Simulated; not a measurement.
**Lattice dynamics of BP (model cell, started as NiAs type)**

The cell of BP (model cell, started as NiAs type) is at rest. What are its phonons? After the zone centre comes a 3×3×2 q mesh on a 15×15×8 k mesh.

Program: an electronic-structure code. Level of theory: DFT PBE, scalar-relativistic, plane waves, PAW; PAW set soft_1. Results are calculated unless marked as measured.

The structure was built from a prototype and need not be the compound's stable phase.

## (1) The structure

It takes space group P6_3/mmc (No. 194, hexagonal). The conventional cell has a = 3.066 Å, b = 3.066 Å, c = 5.077 Å, α = 90.00°, β = 90.00°, γ = 120.00°. Nearest to B lie 6 P at 2.18 Å. Nearest to P lie 6 B at 2.18 Å. Farther neighbours are not listed.

## (2) Zone-centre response

The cell comes from relaxations at this level that are not shown. The zone centre comes first: it holds the modes that light can see, as far as symmetry allows. No field response is asked, since the mesh shows no gap.

Input file input.yaml:

```yaml
crystal:
  lattice:
    - [3.066222355, 0.0, 0.0]
    - [-1.5331111775, 2.6554264531, 0.0]
    - [0.0, 0.0, 5.077006975]
  atoms:
    - { symbol: B, position: [0.0, 0.0, 0.0] }
    - { symbol: B, position: [0.0, 0.0, 0.5] }
    - { symbol: P, position: [0.3333333333, 0.6666666667, 0.25] }
    - { symbol: P, position: [0.6666666667, 0.3333333333, 0.75] }
kpoints:
  mp_grid: { grid: [15, 15, 8] }
hamiltonian:
  xc: pbe
  pseudopotentials: { kind: paw, paw: { folder: soft_1 } }
scf:
  occupations: { method: methfessel_paxton, width: 0.2 }
output:
  eigenvalues: true
phonons:
  method: dfpt
```

The run is started by

```sh
$ dft run input.yaml --threads 4 --pin off --max-ram 10240MiB --backend cpu --events-out ev --progress --plain --runs-dir out
```

Numbers of over 12 decimals in the logs are rounded to 6 here.

The log of the run:

```text
Engine: dft, aarch64-unknown-linux-gnu
Pseudopotentials: kind: paw
Pseudopotential: B, paw, valence charge 3, recommended cutoff 420 eV (normal), soft_1/B.paw
Pseudopotential: P, paw, valence charge 5, recommended cutoff 420 eV (normal), soft_1/P.paw
Functional definition: PBE
  parameter kappa = 0.804
  parameter beta = 0.066725
  exchange = pbe_x(kappa = kappa, mu = beta*pi^2/3)
  correlation = pbe_c(beta = beta)
Crystal: 4 atoms, lattice volume = 41.338 Å³
Basis set: ecut = 420 eV, 785 PW (Γ), exchange–correlation on 48×48×72 points (8 copies of the dense FFT grid, shifted against one another)
Bands: 12, of which v1, the nominal top of the filled ones, is band 8 counted from 1 (7 counted from 0)
Symmetry: 24 space group operations
k-points: 488 of 1800 (irreducible under 2 space group operations, time reversal used)
Non-local potential: B, projectors of the file, l = 0: 2, l = 1: 2, l = 2: 1
Non-local potential: P, projectors of the file, l = 0: 2, l = 1: 2, l = 2: 1
PAW form: soft (Blöchl's): semilocal exchange-correlation on the pseudo side does not see the compensation charge
PAW one-centre angular grid: B, 110 points (default); XC on 64 Gauss nodes
PAW one-centre angular grid: P, 110 points (default); XC on 64 Gauss nodes
Initial density: superposition of atomic densities (chi_scale 0.1, normalization cell, long waves kept (reshape's long-wave potential 0.00 eV rms))
Initial wavefunctions: pseudopotential atomic-orbital guess
Functional: x = pbe(κ = 0.804, μ = 0.219515), c = pbe(β = 0.066725)
SCF iter   1: F=—  HF=-1820.539953 eV  |F-HF|=—  |Δ(HF+E_count)|=         —  Δρ=5.23e-2  dr2=1.42e0  ethr=3.10e-3  ⟨swp⟩=5.4  Hψ=37452  notcnv=0
preconditioner: auto → none  [metal: Δε(μ)=0.004 eV  Ē_g=9.649 eV  σ=0.200 eV  W_gap=0.02  n_scr=2 (ndim 8)  ℏωp=23.1 eV  f_vac=0.000  D(μ)=1.11/eV (n_scr^D=2)  sad-step TF]
SCF iter   2: F=—  HF=-1820.275118 eV  |F-HF|=—  |Δ(HF+E_count)|=   2.65e-1  S|Δr|=    0.00e0  Δρ=3.09e-2  dr2=5.01e-1  ethr=3.10e-3  ⟨swp⟩=1.6  Hψ=10200  notcnv=0  defer=7
SCF iter   3: F=—  HF=-1820.133738 eV  |F-HF|=—  |Δ(HF+E_count)|=   1.41e-1  S|Δr|=    0.00e0  Δρ=1.59e-3  dr2=8.81e-4  ethr=3.10e-3  ⟨swp⟩=2.7  Hψ=11218  notcnv=0  defer=7
SCF iter   4: F=—  HF=-1820.134247 eV  |F-HF|=—  |Δ(HF+E_count)|=   5.08e-4  S|Δr|=    0.00e0  Δρ=2.97e-4  dr2=2.21e-5  ethr=5.51e-6  ⟨swp⟩=2.6  Hψ=10032  notcnv=0  defer=7
SCF iter   5: F=—  HF=-1820.134251 eV  |F-HF|=—  |Δ(HF+E_count)|=   4.34e-6  S|Δr|=    0.00e0  Δρ=3.57e-5  dr2=4.63e-7  ethr=1.38e-7  ⟨swp⟩=2.3  Hψ=9531  notcnv=0  defer=7
SCF iter   6: F=—  HF=-1820.134251 eV  |F-HF|=—  |Δ(HF+E_count)|=   1.23e-7  S|Δr|=    0.00e0  Δρ=4.37e-6  dr2=4.16e-9  ethr=2.90e-9  ⟨swp⟩=2.4  Hψ=9855  notcnv=0  defer=23
SCF iter   7: F=—  HF=-1820.134251 eV  |F-HF|=—  |Δ(HF+E_count)|=   4.15e-9  S|Δr|=    0.00e0  Δρ=3.87e-7  dr2=3.11e-11  ethr=2.60e-11  ⟨swp⟩=2.2  Hψ=9649  notcnv=0  defer=23
SCF iter   8: F=-1820.134251 eV  HF=-1820.134251 eV  |F-HF|=4.55e-13  |Δ(HF+E_count)|=  3.59e-11  S|Δr|=    0.00e0  Δρ=2.46e-8  dr2=8.72e-14  ethr=1.00e-12  ⟨swp⟩=5.6  Hψ=25543  notcnv=0
the search or the solves at the SCF's close seem to have found levels that the self-consistency loop had missed (the run counts 1). By its estimate they hold under 1e-12 electrons; where the run keeps them, the occupations were computed again with them
SCF 1 converged in 8 iterations: F = -1820.134251 eV  dr2 = 8.72e-14
  greatest PAW one-centre occupation: 0.793 electrons in one spin orbital (limit 2), on the P atom at site 3 (counted from 0), in its partial waves of l = 0
DFPT response loops at Γ: preconditioner auto → Kerker (q_TF=auto, 2.329 Å⁻¹) (partly filled bands, converged f_vac=0.000); β = 1.00, the filter's whole step (`scf.mixing.beta` (0.50) is not read by the response loops under this deck's `scf.mixing.preconditioner`; to damp them name `kerker` or `kerker_dos`, under which they read `scf.mixing.beta`, and type it under 1.00, their step now; both keys bind the ground state too); Broyden in place of MSR1
SCF converged after 8 iterations
Stability not checked: this state was not tested for a lower state beside it, because cold or Methfessel-Paxton smearing, or corrected tetrahedra, fill the levels in a way that the test cannot read (fill_not_monotonic; see scf.lower_state_search)
Free energy (F): -1820.134251 eV
Harris-Foulkes:  -1820.134251 eV  (|F-HF|=4.55e-13)
Internal energy: -1820.132741 eV  (E = F + TS)
E sigma→0 (E₀):  -1820.133874 eV
Entropy (-TS):   -0.001509 eV (-0.377 meV/atom)
Fermi energy:    11.615618 eV
--- Per-component energies (eV) ---
  E_band       = 77.498325
  E_kinetic    = 233.191629
  E_local      = -41.921975  (includes V_loc(G=0)·N_el)
  E_nonlocal   = 81.957051
  E_hartree    = 12.135540
  E_xc         = -211.802403
  E_vxc        = -200.093993  (∫ρ·V_xc dr)
  E_paw        = -1271.942175  (= ΣΔE_a)
  E_vpaw       = -19.905474  (= ΣTr[D̂ρ^β])
  E_aug_tail   = 0.000007  (compensation charges beyond the density's cutoff)
  E_ewald      = -621.750415
  E_smearing   = -0.001509  (= −TS)
  E_closure    = 0.000000  (closes the sum)
  Σ components = -1820.134251   (vs F -1820.134251, Δ=0.00e0)
--- Band table (eV; the first three rows and the last of 488) ---
  k-point 0: bands = [... 4 lower, 10.4686, 11.7867, 12.7186, 12.7186, 14.4829, 14.4829, 16.0859, 16.1855]
  k-point 1: bands = [... 4 lower, 10.5350, 11.1251, 12.6245, 12.6245, 14.4786, 14.4786, 16.1061, 16.2326]
  k-point 2: bands = [... 4 lower, 10.7309, 10.7309, 12.3377, 12.3377, 14.5569, 14.5569, 16.1589, 16.2836]
  k-point 487: bands = [... 4 lower, 4.8237, 7.1700, 8.1373, 9.4436, 10.5798, 14.3808, 16.5548, 17.5648]
--- Phonons (Γ-DFPT): 4 representative perturbations + reference, on 488 of 1800 k-points (Σ response iterations 12) ---
  k mesh reduced under 2 symmetry operations, with k and −k counted as one. Each operation leaves every solved perturbation unchanged. A smaller set is not used because it would not reduce the number of displacements times k-points to solve
  ASR residual: 8.597e-6 → 0.000e0 eV/Å²; symmetrization residual: 1.514e-6 eV/Å²
  ASR residual per site (eV/Å²): 8.60e-6 8.60e-6 6.46e-6 6.46e-6
  Γ frequencies (cm⁻¹): -440.99 -322.85 -322.85 0.00 0.00 0.00 187.12 187.12 271.01 271.01 277.85 391.89
  non-analytic LO–TO correction: not included (Born effective charges unavailable; polar crystals: no LO–TO splitting at Γ)
```

Wall time 24 s (4 threads of Arm Neoverse V1, shared host); peak memory 0.99 GiB; 91 s of CPU time.

This step gave:

```yaml
volume_per_atom: 10.33 Å³
gap_on_the_k_mesh: 0 eV
sum_rule_residual_before_enforcement: 8.60e-6 eV/Å²
point_group: 6/mmm
highest_optical_mode_at_the_zone_centre_no_lo_to_term: 391.9 cm⁻¹
lowest_optical_zone_centre_mode: -441.0 cm⁻¹
```

Patterns of degenerate modes are one choice out of their space. The modes at Γ (shares of kinetic energy by element, %) (negative means imaginary):

```csv
mode,frequency (cm⁻¹),symmetry,B %,P %
1,-441.0,A2u,74,26
2,-322.9,E2u,100,0
3,-322.9,E2u,100,0
4,0.0,acoustic,26,74
5,0.0,acoustic,26,74
6,0.0,acoustic,26,74
7,187.1,E2g,0,100
8,187.1,E2g,0,100
9,271.0,E1u,74,26
10,271.0,E1u,74,26
11,277.9,B2u,100,0
12,391.9,B1g,0,100
```

Displacements in mode 1 (-441.0 cm⁻¹), the largest set to 1:
```
B1   0.00  0.00  1.00
B2   0.00  0.00  1.00
P3   0.00  0.00 -0.35
P4   0.00  0.00 -0.35
```

Displacements in mode 7 (187.1 cm⁻¹), the largest set to 1:
```
B1   0.00  0.00  0.00
B2   0.00  0.00  0.00
P3  -1.00 -0.04  0.00
P4   1.00  0.04  0.00
```

Before it was imposed, the acoustic sum rule was missed by 8.6e-6 eV/Å². Small misses are needed for a sound result but don't prove that mesh and cutoff are converged. The lowest optical mode is imaginary, 441.0i cm⁻¹, so the energy falls along it.

## (3) Response at finite wavevector

Stability and thermal properties need the whole zone. Linear response on a 3×3×2 q mesh gives force constants as far as a supercell of that size would.

Changes to input.yaml since step 2:

```diff
@@ -21 +21,9 @@
   method: dfpt
+  qmesh: [3, 3, 2]
+  temperatures: { t_max: 1000, t_step: 50 }
+  qpath:
+    path:
+      - [[0.0, 0.0, 0.0], [0.5, 0.0, 0.0], [0.33333333, 0.33333333, 0.0], [0.0, 0.0, 0.0], [0.0, 0.0, 0.5], [0.5, 0.0, 0.5], [0.33333333, 0.33333333, 0.5], [0.0, 0.0, 0.5]]
+      - [[0.5, 0.0, 0.5], [0.5, 0.0, 0.0]]
+      - [[0.33333333, 0.33333333, 0.5], [0.33333333, 0.33333333, 0.0]]
+    npoints: 10
```

The log of the run:

```text
Warning: phonons: the dynamical matrix that this run interpolates holds no multipole term above the dipole-dipole one, and a site of this crystal is no centre of inversion, so its interpolated transverse optical and acoustic branches and sound speeds can stay off near Gamma, and the density of states and the thermodynamics with them. What a run solves at a wave vector of phonons.qpoints, Gamma apart, where the deck admits one, is free of this, and under fd what a larger phonons.supercell samples
[...]
Crystal: 4 atoms, lattice volume = 41.338 Å³
Basis set: ecut = 420 eV, 785 PW (Γ), exchange–correlation on 48×48×72 points (8 copies of the dense FFT grid, shifted against one another)
Bands: 12, of which v1, the nominal top of the filled ones, is band 8 counted from 1 (7 counted from 0)
Symmetry: 24 space group operations
k-points: 135 of 1800
[...]
SCF iter   1: F=—  HF=-1820.539962 eV  |F-HF|=—  |Δ(HF+E_count)|=         —  Δρ=5.23e-2  dr2=1.42e0  ethr=3.10e-3  ⟨swp⟩=5.3  Hψ=10267  notcnv=0
[...]
SCF iter   8: F=-1820.134251 eV  HF=-1820.134251 eV  |F-HF|=1.36e-12  |Δ(HF+E_count)|=  3.75e-11  S|Δr|=    0.00e0  Δρ=2.47e-8  dr2=8.78e-14  ethr=1.00e-12  ⟨swp⟩=5.8  Hψ=7135  notcnv=0
SCF 1 converged in 8 iterations: F = -1820.134251 eV  dr2 = 8.78e-14
[...]
iter 1 solved again at ethr=2.06e-7 eV; its pass at ethr=3.10e-3 eV (dr2=3.29e-5 eV) is discarded
SCF iter   1: F=—  HF=-1820.134251 eV  |F-HF|=—  |Δ(HF+E_count)|=         —  Δρ=2.55e-7  dr2=3.47e-11  ethr=2.06e-7  ⟨swp⟩=3.1  Hψ=15591  notcnv=0
eigensolver tolerance schedule: the retry pair's looser diagonalisation over-reported the residual by 947954.20 of it (diagonalisation noise at an unbounded share of the residual, at the tolerance the schedule requests for it); recorded, not acted on — ethr = c·dr2/N_el stays at c = 1.0e-1
[...]
SCF iter   2: F=—  HF=-1820.134251 eV  |F-HF|=—  |Δ(HF+E_count)|=   4.74e-7  S|Δr|=    0.00e0  Δρ=1.93e-7  dr2=2.15e-11  ethr=1.00e-12  ⟨swp⟩=3.3  Hψ=3855  notcnv=0
SCF iter   3: F=-1820.134251 eV  HF=-1820.134251 eV  |F-HF|=4.09e-12  |Δ(HF+E_count)|=  4.77e-12  S|Δr|=    0.00e0  Δρ=1.05e-7  dr2=6.21e-12  ethr=1.00e-12  ⟨swp⟩=1.5  Hψ=4880  notcnv=0
SCF 2 converged in 3 iterations: F = -1820.134251 eV  dr2 = 6.21e-12
phonons: the bands overlap, so this run is a metal and interpolates without the dipole-dipole term. If the crystal is really an insulator or semiconductor, its LO-TO splitting is missing
NSCF: frozen V_eff on 135 k-points
WARN: eigensolver did not converge in 2 slots of this pass, the one above among them; of largest residual over every band (k=41): 1 band(s) unlocked (lowest unlocked band 11, counted from 0; max residual 9.48e-6 eV among the unlocked bands, 9.48e-6 eV over every band); of lowest unlocked band (k=41): band 11
[...]
DFPT response loops at q = (0, 0, 0) (fractional): preconditioner auto → Kerker (q_TF=auto, 2.329 Å⁻¹) (partly filled bands, converged f_vac=0.000); β = 1.00, the filter's whole step (`scf.mixing.beta` (0.50) is not read by the response loops under this deck's `scf.mixing.preconditioner`; to damp them name `kerker` or `kerker_dos`, under which they read `scf.mixing.beta`, and type it under 1.00, their step now; both keys bind the ground state too); Broyden in place of MSR1
[...]
SCF converged after 8 iterations
[...]
Free energy (F): -1820.134251 eV
[...]
Internal energy: -1820.132741 eV  (E = F + TS)
E sigma→0 (E₀):  -1820.133874 eV
Entropy (-TS):   -0.001509 eV (-0.377 meV/atom)
Fermi energy:    11.615618 eV
[...]
--- Band table (eV; the first three rows and the last of 135) ---
  k-point 0: bands = [... 4 lower, 10.4686, 11.7867, 12.7186, 12.7186, 14.4829, 14.4829, 16.0859, 16.1855]
  k-point 1: bands = [... 4 lower, 10.5350, 11.1251, 12.6245, 12.6245, 14.4786, 14.4786, 16.1061, 16.2326]
  k-point 2: bands = [... 4 lower, 10.7309, 10.7309, 12.3377, 12.3377, 14.5569, 14.5569, 16.1589, 16.2836]
  k-point 134: bands = [... 4 lower, 3.8438, 3.8438, 11.5991, 11.5991, 11.8920, 11.8920, 13.9488, 13.9488]
--- Phonons (Γ-DFPT): 4 representative perturbations + reference (Σ response iterations 12) ---
  ASR residual: 9.439e-6 → 0.000e0 eV/Å²; symmetrization residual: 1.253e-7 eV/Å²
  ASR residual per site (eV/Å²): 9.44e-6 9.44e-6 5.14e-6 5.14e-6
[...]
--- Phonons (arbitrary-q DFPT): 6 irreducible q on the 3×3×2 mesh ---
  q = [0.0000, 0.0000, 0.0000] (star 1, of the zone-centre solve; hermiticity 2.16e-8, symmetrization 5.05e-15): -440.99 -322.85 -322.85 -0.00 -0.00 0.00 187.12 187.12 271.01 271.01 277.85 391.89
  q = [0.0000, 0.0000, -0.5000] (star 1, 4 solved perturbations in 1135 linear systems a pass and spin channel, the states on 488 of 1800 k-point pairs; hermiticity 5.67e-8, symmetrization 2.01e-11): -220.21 -220.21 -129.00 -129.00 -129.00 -129.00 260.44 260.44 260.44 260.44 285.40 285.40
[...]
sum rule: each row above includes the acoustic sum rule's correction from the zone centre's row sums; it moved no ω² by more than (0.49 cm⁻¹)²
  mesh force constants: q→R imaginary residual 0.00e0; ASR residual 9.439e-6 → 0.000e0 eV/Å²; symmetrization residual 3.553e-15 eV/Å²
  interpolated dispersion: 93 rows × 12 modes
  density of states and harmonic sums: on the 24×24×12 q-mesh, interpolated from the force constants of a 3×3×2 supercell (no non-analytic term)
  largest difference from the sums on the solved wave vectors: F 1.17e-1 eV, S 1.65e-4 and C_V 4.85e-5 eV/K
  zero-point energy: 0.159282 eV/cell   skipped modes (ω ≤ 0): 805, of them read as no rigid motion or as one in doubt: 802 (1.771e0 modes/cell left out, lowest -440.99 cm⁻¹)   left out of the sums: 1.48e-1 of the cell's modes: C_V's classical limit lies that fraction below 3 k_B per atom; for a crystal, a wire or a layer, F and S can be off by more, and a phonons.interpolated_qmesh denser along its periods is the remedy for the sampling
```

Run time: 2.8 min. Hardware: 4 threads; peak memory 1.3 GiB; 11 min of CPU time.

Numbers from this step:

```yaml
sum_rule_residual_before_enforcement: 9.44e-6 eV/Å²
lowest_frequency_on_the_path: -441.0 cm⁻¹
highest_frequency_on_the_path_or_at_a_solved_wavevector: 489.3 cm⁻¹
lowest_mode_on_the_q_mesh_acoustic_modes_at_gamma_apart: -441.0 cm⁻¹
```

Frequencies (cm⁻¹) solved at each irreducible wavevector; negative means imaginary. Frequencies by wavevector, by row:

```csv
q in reciprocal lattice units,star,mode 1,mode 2,mode 3,mode 4,mode 10,mode 11,mode 12
0 0 0,1,-441,-322.9,-322.9,0,271,277.9,391.9
0 0 -0.5,1,-220.2,-220.2,-129,-129,260.4,285.4,285.4
0 0.3333 0,6,-378,-61.4,82.2,131.8,340.4,381.4,453.5
0 0.3333 -0.5,6,-197.7,-197.7,78.5,78.5,313.3,372.7,372.7
0.3333 0.3333 0,2,-399,121.3,121.3,151.4,364.8,364.8,365.1
0.3333 0.3333 -0.5,2,-168.9,-168.9,88.7,88.7,342.3,418.3,418.3
```

(Continued in part 2 of 2.)

[Logs are printed without paths, hosts, clocks, repeated set-up lines and the standing remarks that a program may print on its own settings, such as how far it seeks lower states.]

[Hosts, paths, dates, database ids (printed as entryN), source tags and the programs' standing remarks are cut or masked in the printed files.]
